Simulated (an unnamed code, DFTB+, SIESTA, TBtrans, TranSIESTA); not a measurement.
## bicyclooctanedithiolate between two Ag chains (relaxed at zero bias, lead layers held): electron transport

Aim: how much does the transmission of bicyclooctanedithiolate between two Ag chains (relaxed at zero bias, lead layers held) hang on the level of theory? The current runs along the third cell vector; the first and last atoms are layers of the leads.

Main program and level: SIESTA 5.4.2, the unnamed code, TranSIESTA 5.4.2, TBtrans 5.4.2 and DFTB+ 25.1; PBE, numerical atomic orbitals (DZP), PseudoDojo norm-conserving files converted to PSML; other levels are named step by step, in the first sound run; inputs show where later runs differ.

**1. Starting point**

The cell holds 32 atoms: 10 Ag, 2 S, 12 H and 8 C. Cell: a = 11.342 Å, b = 11.898 Å, c = 33.806 Å, α = 90.0°, β = 90.0°, γ = 90.0°. Regions: left electrode layer, 3 atoms (3 Ag); scattering region, 26 atoms (4 Ag, 2 S, 12 H and 8 C); right electrode layer, 3 atoms (3 Ag). Vacuum lies along a and b. The structure's axis is c.

**2. Relaxing the channel**

Contact distances set the coupling to the leads, so they are relaxed before any transport step; the lead layers are held so that they stay copies of the electrode cell.

RELAX.fdf reads:

```
SystemLabel RELAX
NumberOfAtoms 32
NumberOfSpecies 4
%block ChemicalSpeciesLabel
  1 47 Ag
  2 16 S
  3 1 H
  4 6 C
%endblock ChemicalSpeciesLabel
LatticeConstant 1.0 Ang
%block LatticeVectors
  11.342042 0.000000 0.000000
  0.000000 11.897558 0.000000
  0.000000 0.000000 33.805794
%endblock LatticeVectors
AtomicCoordinatesFormat Ang
%block AtomicCoordinatesAndAtomicSpecies
  5.671021 5.948779 1.330000 1
  5.671021 5.948779 3.990000 1
  5.671021 5.948779 6.650000 1
  5.671021 5.948779 9.310000 1
  5.671021 5.948779 11.970000 1
  6.724464 5.008952 13.960121 2
  4.004031 4.773595 15.114151 3
  4.834966 3.250013 15.409979 3
  5.218612 7.008899 15.546754 3
  6.106754 5.011802 15.675516 4
  4.748557 4.287593 15.758105 4
  6.877701 7.008510 16.135549 3
  5.928548 6.458438 16.177786 4
  7.263715 3.251367 16.272921 3
  8.092037 4.776521 16.568513 3
  7.108923 4.288661 16.597589 4
  4.233107 4.288677 17.208204 4
  3.250000 4.776549 17.237279 3
  4.078303 3.251384 17.532870 3
  5.413507 6.458440 17.628012 4
  4.464361 7.008523 17.670251 3
  6.593474 4.287580 18.047688 4
  5.235285 5.011804 18.130279 4
  6.123450 7.008891 18.259045 3
  6.507052 3.250000 18.395811 3
  7.338004 4.773573 18.691644 3
  4.617573 5.008958 19.845672 2
  5.671021 5.948779 21.835794 1
  5.671021 5.948779 24.495794 1
  5.671021 5.948779 27.155794 1
  5.671021 5.948779 29.815794 1
  5.671021 5.948779 32.475794 1
%endblock AtomicCoordinatesAndAtomicSpecies
XC.Functional GGA
XC.Authors PBE
PAO.BasisSize DZP
PAO.EnergyShift 0.01 Ry
PAO.SplitNorm 0.15
Mesh.Cutoff 300 Ry
ElectronicTemperature 800 K
Spin non-polarized
MaxSCFIterations 100
SCF.MustConverge false
SCF.DM.Tolerance 0.0002
SCF.H.Tolerance 0.002 eV
SCF.Mixer.Method Pulay
SCF.Mixer.Weight 0.1
SCF.Mixer.History 10
WriteMullikenPop 1
%block kgrid.MonkhorstPack
  1 0 0 0.0
  0 1 0 0.0
  0 0 3 0.0
%endblock kgrid.MonkhorstPack
MD.TypeOfRun Broyden
MD.Steps 40
MD.MaxForceTol 0.05 eV/Ang
MD.MaxDispl 0.15 Ang
Geometry.Must.Converge false
WriteForces true
WriteMDXmol true
%block Geometry.Constraints
  atom [1 -- 3]
  atom [30 -- 32]
%endblock Geometry.Constraints
```

On the command line:

```
> OMP_NUM_THREADS=1 mpirun -n 2 siesta RELAX.fdf > relax.out
```

Numbers of over 12 decimals in the logs are rounded to 6 here.

Output:

```text
[set-up: chosen lines alone; mixer, timer, moment and ruler lines and repeats of a warning are left out throughout]
                           *  WELCOME TO SIESTA  *
reinit: Reading from file RELAX.fdf
reinit: System Label: RELAX
Semicore shell(s) with  8 electrons included in the valence for Ag
%block PAO.Basis                 # Define Basis set
# WARNING: This information might be incomplete!
Ag                    5                    # Species label, number of l-shells
 n=4   0   1                         # n, l, Nzeta
   2.481
   1.000
 n=5   0   2                         # n, l, Nzeta
   6.899      5.057
   1.000      1.000
 n=4   1   1                         # n, l, Nzeta
   2.799
   1.000
 n=5   1   1                         # n, l, Nzeta
   6.899
   1.000
 n=4   2   2                         # n, l, Nzeta
   4.369      2.859
   1.000      1.000
S                     2                    # Species label, number of l-shells
 n=3   0   2                         # n, l, Nzeta
   4.449      3.085
   1.000      1.000
 n=3   1   2 P   1                   # n, l, Nzeta, Polarization, NzetaPol
   5.501      3.851
   1.000      1.000
H                     1                    # Species label, number of l-shells
 n=1   0   2 P   1                   # n, l, Nzeta, Polarization, NzetaPol
   5.233      3.529
   1.000      1.000
C                     2                    # Species label, number of l-shells
 n=2   0   2                         # n, l, Nzeta
   4.484      3.048
   1.000      1.000
 n=2   1   2 P   1                   # n, l, Nzeta, Polarization, NzetaPol
   5.436      3.692
   1.000      1.000
%endblock PAO.Basis
siesta: System type = chain
initatomlists: Number of atoms, orbitals, and projectors:     32   380   340
redata: Spin configuration                          = none
redata: Mesh Cutoff                                 =   300.0000 Ry
redata: Max. number of SCF Iter                     =      100
Total number of electrons:   246.000000
siesta: k-grid: Number of k-points = 2
  [ 1 -- 3 ]
  [ 30 -- 32 ]
                        Begin Broyden opt. move =      0
Attempting to read DM from file... Failed...
InitMesh: MESH = 120 x 128 x 360 = 5529600
InitMesh: Mesh cutoff (required, used) =   300.000   309.373 Ry
[...]
iscf     Eharris(eV)        E_KS(eV)     FreeEng(eV)     dDmax    Ef(eV) dHmax(eV)
   scf:    1   -44016.560261   -44166.872782   -44167.283483  1.893646 -2.212796 26.559275
   scf:    2   -44229.661063   -44216.866814   -44217.198974  0.964590 -3.361741 21.864807
   scf:    3   -44239.660329   -44238.254996   -44238.339017  0.668196 -3.973091 10.577694
   scf:    4   -44233.448160   -44242.993856   -44243.245205  0.503199 -4.106049  7.493320
   scf:    5   -44247.547943   -44246.225342   -44246.448570  0.242640 -4.206780  2.657288
   scf:    6   -44236.728753   -44243.122729   -44243.368274  0.300370 -4.276548  7.489551
   scf:    7   -44240.712749   -44246.588652   -44246.674165  0.498607 -4.463773  3.864217
   scf:    8   -44246.318857   -44246.462084   -44246.543587  0.024174 -4.464962  4.174131
   scf:    9   -44247.979527   -44247.428018   -44247.577116  0.077198 -4.436289  1.798973
   scf:   10   -44247.059100   -44247.531337   -44247.742649  0.108459 -4.360830  1.001267
   scf:   11   -44247.593550   -44247.564001   -44247.771946  0.008205 -4.365942  0.797046
   scf:   12   -44247.648093   -44247.633652   -44247.825938  0.037507 -4.375432  0.068541
[... 118 or more further cycles, with the geometry moves between them ...]
   scf:    8   -44248.119151   -44248.119702   -44248.284363  0.001246 -4.370613  0.012982
   scf:    9   -44248.120239   -44248.119974   -44248.284373  0.000536 -4.370834  0.000693
   scf:   10   -44248.119964   -44248.119969   -44248.284373  0.000051 -4.370814  0.000911
SCF Convergence by DM+H criterion
max |DM_out - DM_in|         :     0.0000511536
max |H_out - H_in|      (eV) :     0.0009106609
SCF cycle converged after 10 iterations
[...]
siesta: E_KS(eV) =           -44248.1200
[...]
Max    0.055662    constrained
[...]
Begin Broyden opt. move =     23
[...]
InitMesh: MESH = 120 x 128 x 360 = 5529600
InitMesh: Mesh cutoff (required, used) =   300.000   309.373 Ry
[...]
iscf     Eharris(eV)        E_KS(eV)     FreeEng(eV)     dDmax    Ef(eV) dHmax(eV)
   scf:    1   -44248.100347   -44248.127783   -44248.277846  0.032608 -4.376849  0.523394
   scf:    2   -44219.802106   -44238.816096   -44239.032581  0.603272 -4.119971 11.348207
   scf:    3   -44248.423158   -44248.136721   -44248.297863  0.586947 -4.369117  0.138132
   scf:    4   -44248.135595   -44248.136300   -44248.298515  0.004359 -4.368522  0.062251
   scf:    5   -44248.127226   -44248.132459   -44248.298425  0.007427 -4.366619  0.094444
   scf:    6   -44248.137004   -44248.134959   -44248.298878  0.004459 -4.368072  0.007054
   scf:    7   -44248.135333   -44248.135149   -44248.298891  0.000350 -4.368672  0.007826
   scf:    8   -44248.134382   -44248.134773   -44248.298896  0.000807 -4.368598  0.006606
   scf:    9   -44248.135083   -44248.134930   -44248.298901  0.000183 -4.368787  0.001164
SCF Convergence by DM+H criterion
max |DM_out - DM_in|         :     0.0001830959
max |H_out - H_in|      (eV) :     0.0011639801
SCF cycle converged after 9 iterations
[...]
siesta: E_KS(eV) =           -44248.1349
[...]
Max    0.049280    constrained
[...]
outcoor: Relaxed atomic coordinates (Ang):
[...]
siesta: Final energy (eV):
siesta:  Band Struct. =   -6713.730617
siesta:       Kinetic =   15806.838425
siesta:       Hartree =   40429.155412
siesta:         Edftu =       0.000000
siesta:       Eso     =       0.000000
siesta:    Ext. field =       0.000000
siesta:         Exch. =   -6657.701180
siesta:         Corr. =    -399.702826
siesta:     Bulk bias =       0.000000
siesta:   Exch.-corr. =   -7057.404005
siesta:  Ion-electron =  -97280.885736
siesta:       Ion-ion =    3854.160975
siesta:       Ekinion =       0.000000
siesta: D3 dispersion =       0.000000
siesta:         Total =  -44248.134930
siesta:         Fermi =      -4.368787
siesta: Atomic forces (eV/Ang):
siesta:      1   -0.002463    0.004231    0.079426
siesta:      2    0.020627   -0.026669   -0.088868
siesta:      3   -0.046902    0.016299    0.148604
siesta:      4    0.044401   -0.049280    0.000994
siesta:      5   -0.009358   -0.020485   -0.001965
siesta:      6    0.007916    0.023161   -0.021130
siesta:      7   -0.001916    0.011508   -0.000603
siesta:      8    0.003581    0.002603    0.001534
siesta:      9   -0.004356    0.001976   -0.006191
siesta:     10    0.003385    0.008218   -0.009901
siesta:     11    0.000539    0.007555    0.001416
siesta:     12   -0.000020    0.006377   -0.002294
siesta:     13   -0.002761    0.002107   -0.001525
siesta:     14   -0.001027    0.009602   -0.009674
siesta:     15    0.003523    0.007083   -0.004733
siesta:     16   -0.006848    0.000139   -0.005580
siesta:     17    0.007032   -0.000680    0.006627
siesta:     18   -0.004423    0.007119    0.005395
siesta:     19    0.000701    0.010229    0.009741
siesta:     20    0.006297    0.006800    0.004736
siesta:     21   -0.000401    0.005814    0.003233
siesta:     22    0.002813    0.008727    0.002162
siesta:     23   -0.006426    0.006602    0.010376
siesta:     24    0.000760   -0.000913    0.004051
siesta:     25   -0.004144    0.003568   -0.001814
siesta:     26   -0.001371    0.009847   -0.001854
siesta:     27    0.000606    0.026474    0.019935
siesta:     28    0.006007   -0.022397   -0.002003
siesta:     29   -0.044466   -0.049279   -0.001150
siesta:     30    0.046928    0.016337   -0.148350
siesta:     31   -0.020627   -0.026668    0.088922
siesta:     32    0.002463    0.004230   -0.079435
siesta: ----------------------------------------
siesta:    Tot    0.000071    0.010235    0.000082
[...]
WARNING: BASIS_ENTHALPY and BASIS_HARRIS_ENTHALPY files are deprecated. They will be removed in future releases.
[...]
Mulliken Atomic Populations:
Atom #   charge [q] valence [e]  Species
     1     0.006004   18.993996  Ag
     2    -0.006777   19.006777  Ag
     3     0.021300   18.978700  Ag
     4    -0.024259   19.024259  Ag
     5     0.065162   18.934838  Ag
     6    -0.174158    6.174158  S
     7    -0.185638    1.185638  H
     8    -0.186877    1.186877  H
     9    -0.187283    1.187283  H
    10     0.200250    3.799750  C
    11     0.346639    3.653361  C
    12    -0.188071    1.188071  H
    13     0.344528    3.655472  C
    14    -0.184692    1.184692  H
    15    -0.185255    1.185255  H
    16     0.339191    3.660809  C
    17     0.339219    3.660781  C
    18    -0.185260    1.185260  H
    19    -0.184697    1.184697  H
    20     0.344536    3.655464  C
    21    -0.188066    1.188066  H
    22     0.346644    3.653356  C
    23     0.200110    3.799890  C
    24    -0.187281    1.187281  H
    25    -0.186867    1.186867  H
    26    -0.185632    1.185632  H
    27    -0.174267    6.174267  S
    28     0.065258   18.934742  Ag
    29    -0.024274   19.024274  Ag
    30     0.021273   18.978727  Ag
    31    -0.006754   19.006754  Ag
    32     0.005993   18.994007  Ag
--------------------
 Total     0.000000
[...]
Job completed
Job completed
```

Relaxation path (22 of 23):

```tsv
step	energy less that of the first step (eV)
1	0.0000
2	-0.1591
3	-0.2295
4	-0.3277
5	-0.3539
6	-0.3869
7	-0.4037
8	-0.4148
9	-0.4220
10	-0.4286
11	-0.4347
13	-0.4403
14	-0.4431
15	-0.4457
16	-0.4482
17	-0.4496
18	-0.4522
19	-0.4530
20	-0.4544
21	-0.4617
22	-0.4739
23	-0.4868
```

The atoms that moved most (Å):

```tsv
atom	dx	dy	dz	length
Ag4	0.171	-0.241	-0.014	0.296
Ag29	-0.171	-0.241	0.014	0.296
Ag5	-0.038	-0.250	0.064	0.261
Ag28	0.038	-0.250	-0.064	0.261
H15	0.009	0.057	-0.103	0.118
H18	-0.009	0.057	0.103	0.118
S27	-0.102	-0.036	0.022	0.110
S6	0.101	-0.035	-0.022	0.109
```

Final coordinates:

```cif
data_structure
_symmetry_space_group_name_H-M 'P 1'
_symmetry_Int_Tables_number 1
_cell_length_a 11.3420
_cell_length_b 11.8976
_cell_length_c 33.8058
_cell_angle_alpha 90.000
_cell_angle_beta 90.000
_cell_angle_gamma 90.000
_cell_volume 4561.84
loop_
_atom_site_label
_atom_site_type_symbol
_atom_site_fract_x
_atom_site_fract_y
_atom_site_fract_z
_atom_site_occupancy
Ag1 Ag 0.50000 0.50000 0.03934 1
Ag2 Ag 0.50000 0.50000 0.11803 1
Ag3 Ag 0.50000 0.50000 0.19671 1
Ag4 Ag 0.51510 0.47974 0.27499 1
Ag5 Ag 0.49667 0.47896 0.35598 1
S6 S 0.60178 0.41805 0.41229 1
H7 H 0.35071 0.40615 0.44635 1
H8 H 0.42618 0.27630 0.45473 1
H9 H 0.45718 0.59273 0.45844 1
C10 C 0.53595 0.42550 0.46258 1
C11 C 0.41639 0.36400 0.46605 1
H12 H 0.60719 0.59266 0.47469 1
C13 C 0.52136 0.54753 0.47785 1
H14 H 0.63923 0.27629 0.47884 1
H15 H 0.71427 0.40629 0.48705 1
C16 C 0.62670 0.36407 0.48978 1
C17 C 0.37330 0.36407 0.51021 1
H18 H 0.28573 0.40629 0.51294 1
H19 H 0.36077 0.27629 0.52115 1
C20 C 0.47864 0.54752 0.52215 1
H21 H 0.39282 0.59267 0.52531 1
C22 C 0.58361 0.36399 0.53395 1
C23 C 0.46405 0.42550 0.53742 1
H24 H 0.54283 0.59274 0.54155 1
H25 H 0.57384 0.27629 0.54526 1
H26 H 0.64930 0.40615 0.55365 1
S27 S 0.39814 0.41802 0.58771 1
Ag28 Ag 0.50333 0.47897 0.64402 1
Ag29 Ag 0.48490 0.47974 0.72502 1
Ag30 Ag 0.50000 0.50000 0.80329 1
Ag31 Ag 0.50000 0.50000 0.88197 1
Ag32 Ag 0.50000 0.50000 0.96066 1
```

Numbers from this step:

```
free energy                            : -44248.2989 eV
Fermi energy                           : -4.369 eV
orbitals                               : 380
largest force component on a free atom : 0.04928 eV/Å
geometry steps                         : 24
```

The path lists 23 of the run's 24 geometries; the energy of the last one is missing from the table. From the first geometry to the last the energy changes by -0.502 eV.

**3. The same cell by plane waves**

This step: PBE, plane waves with PAW; transmission by layers (unnamed code).

Plane waves have no basis tied to the atoms, so this run checks the orbital bases from outside. It uses PAW potentials and a periodic cell whose end atoms stand for the leads. Level: PBE, plane waves with PAW; transmission by layers.

input.yaml reads:

```yaml
crystal:
  lattice:
    - [11.3420416241, 0.0, 0.0]
    - [0.0, 11.8975578143, 0.0]
    - [0.0, 0.0, 33.8057938303]
  atoms:
    - { symbol: Ag, position: [0.5000000167, 0.5000000079, 0.0393423686] }
    - { symbol: Ag, position: [0.5000000167, 0.5000000079, 0.1180271057] }
    - { symbol: Ag, position: [0.5000000167, 0.5000000079, 0.1967118428] }
    - { symbol: Ag, position: [0.5151019913, 0.479735555, 0.2749866187] }
    - { symbol: Ag, position: [0.4966671871, 0.4789572583, 0.3559809363] }
    - { symbol: S, position: [0.6017752158, 0.4180529412, 0.4122885492] }
    - { symbol: H, position: [0.3507116901, 0.4061515406, 0.4463455013] }
    - { symbol: H, position: [0.4261752592, 0.2762978978, 0.4547294013] }
    - { symbol: H, position: [0.4571812269, 0.5927265215, 0.4584429736] }
    - { symbol: C, position: [0.5359452412, 0.4255045335, 0.4625830428] }
    - { symbol: C, position: [0.4163860895, 0.3639957572, 0.4660498365] }
    - { symbol: H, position: [0.6071872649, 0.5926579093, 0.4746871461] }
    - { symbol: C, position: [0.5213609205, 0.5475276311, 0.4778484996] }
    - { symbol: H, position: [0.6392277989, 0.2762912875, 0.4788381089] }
    - { symbol: H, position: [0.7142713324, 0.4062905866, 0.4870548858] }
    - { symbol: C, position: [0.62670032, 0.36407494, 0.4897813143] }
    - { symbol: C, position: [0.3732972791, 0.3640729061, 0.5102121345] }
    - { symbol: H, position: [0.2857288021, 0.4062900644, 0.512935603] }
    - { symbol: H, position: [0.3607719615, 0.2762851791, 0.521153135] }
    - { symbol: C, position: [0.4786350971, 0.5475227492, 0.5221492737] }
    - { symbol: H, position: [0.3928171445, 0.5926700808, 0.5253051692] }
    - { symbol: C, position: [0.5836100207, 0.3639918153, 0.5339454884] }
    - { symbol: C, position: [0.464046991, 0.4255002921, 0.537415968] }
    - { symbol: H, position: [0.542829503, 0.592736761, 0.541553408] }
    - { symbol: H, position: [0.5738395069, 0.2762869758, 0.5452638846] }
    - { symbol: H, position: [0.6493018893, 0.4061474194, 0.5536507385] }
    - { symbol: S, position: [0.3981420586, 0.4180162249, 0.5877118906] }
    - { symbol: Ag, position: [0.5033326307, 0.4789670787, 0.6440231961] }
    - { symbol: Ag, position: [0.484897699, 0.4797391661, 0.7250154819] }
    - { symbol: Ag, position: [0.5000000167, 0.5000000079, 0.8032881624] }
    - { symbol: Ag, position: [0.5000000167, 0.5000000079, 0.8819728995] }
    - { symbol: Ag, position: [0.5000000167, 0.5000000079, 0.9606576367] }
kpoints:
  mp_grid: { grid: [1, 1, 3] }
hamiltonian:
  xc: pbe
scf:
  occupations: { method: fermi_dirac, width: 0.05 }
output:
  transmission:
    leads: [[0, 1]]
    e_range: [-2.0, 2.0]
    de: 0.05
    kmesh: [1, 1]
    reduced_basis: true
  write_potential: true
  write_density: true
  volumetric_format: npy
```

On the command line:

```
> dft run input.yaml --threads 2 --pin off --max-ram 4096MiB --backend cpu --events-out ev --progress --plain --runs-dir out
```

Output:

```text
Engine: dft, x86_64-unknown-linux-gnu
Pseudopotentials: kind: paw
Pseudopotential: Ag, paw, valence charge 19, recommended cutoff 420 eV (normal), Ag.paw
Pseudopotential: S, paw, valence charge 6, recommended cutoff 420 eV (normal), S.paw
Pseudopotential: H, paw, valence charge 1, recommended cutoff 420 eV (normal), H.paw
Pseudopotential: C, paw, valence charge 4, recommended cutoff 420 eV (normal), C.paw
Functional definition: PBE
  parameter kappa = 0.804
  parameter beta = 0.066725
  exchange = pbe_x(kappa = kappa, mu = beta*pi^2/3)
  correlation = pbe_c(beta = beta)
Error: memory limit exceeded: the `transmission` phase of `transmission` needs 6.03 GiB against the run's memory maximum of 4.00 GiB; largest carriers: transmission 5.22 GiB, source scf tables 0.49 GiB, unmodelled-tail allowance 0.30 GiB, source scf state 0.01 GiB; the layers of output.transmission grow with the square of the cell's cross-section: a lower cutoff or a narrower output.transmission.e_range takes less, and so, most of all in a narrow cell, does a wider de; where no e_range is typed, a fill by count is planned with a gap of 40 thermal energies
with nothing else changed it takes a maximum of at least 6.03 GiB, with nothing to spare, and 6.64 GiB leaves up to a tenth: --max-ram 6.64GiB where that set the maximum, else more of the term that did, and with no share typed, where 6.64 GiB is over 0.88 of the host's memory or its container's limit, a share of 0.88 or more that holds the maximum too (--max-ram-frac F), where one does; The budget is ten elevenths of [...]
`transmission` follows the SCF: where the deck gives it k-points, a mesh or a band count of its own, those are what to reduce (not on a resume, whose deck is fixed)
```

Run time: 3.9 s. Hardware: 2 threads; peak memory 0.49 GiB.

The program refused the input before any cycle.

The program's message: “Error: memory limit exceeded: the `transmission` phase of `transmission` needs 6.03 GiB against the run's memory maximum of 4.00 GiB; largest carriers: transmission 5.22 GiB, source scf tables 0.49 Gi …”

[end of part 1 of 7]

[Logs are printed without paths, hosts, clocks, repeated set-up lines and the standing remarks that a program may print on its own settings, such as how far it seeks lower states.]

[Hosts, paths, dates, database ids (printed as entryN), source tags and the programs' standing remarks are cut or masked in the printed files.]

[The hand estimate by Mott's formula is printed only where it lies within 25 % of the full integral.]
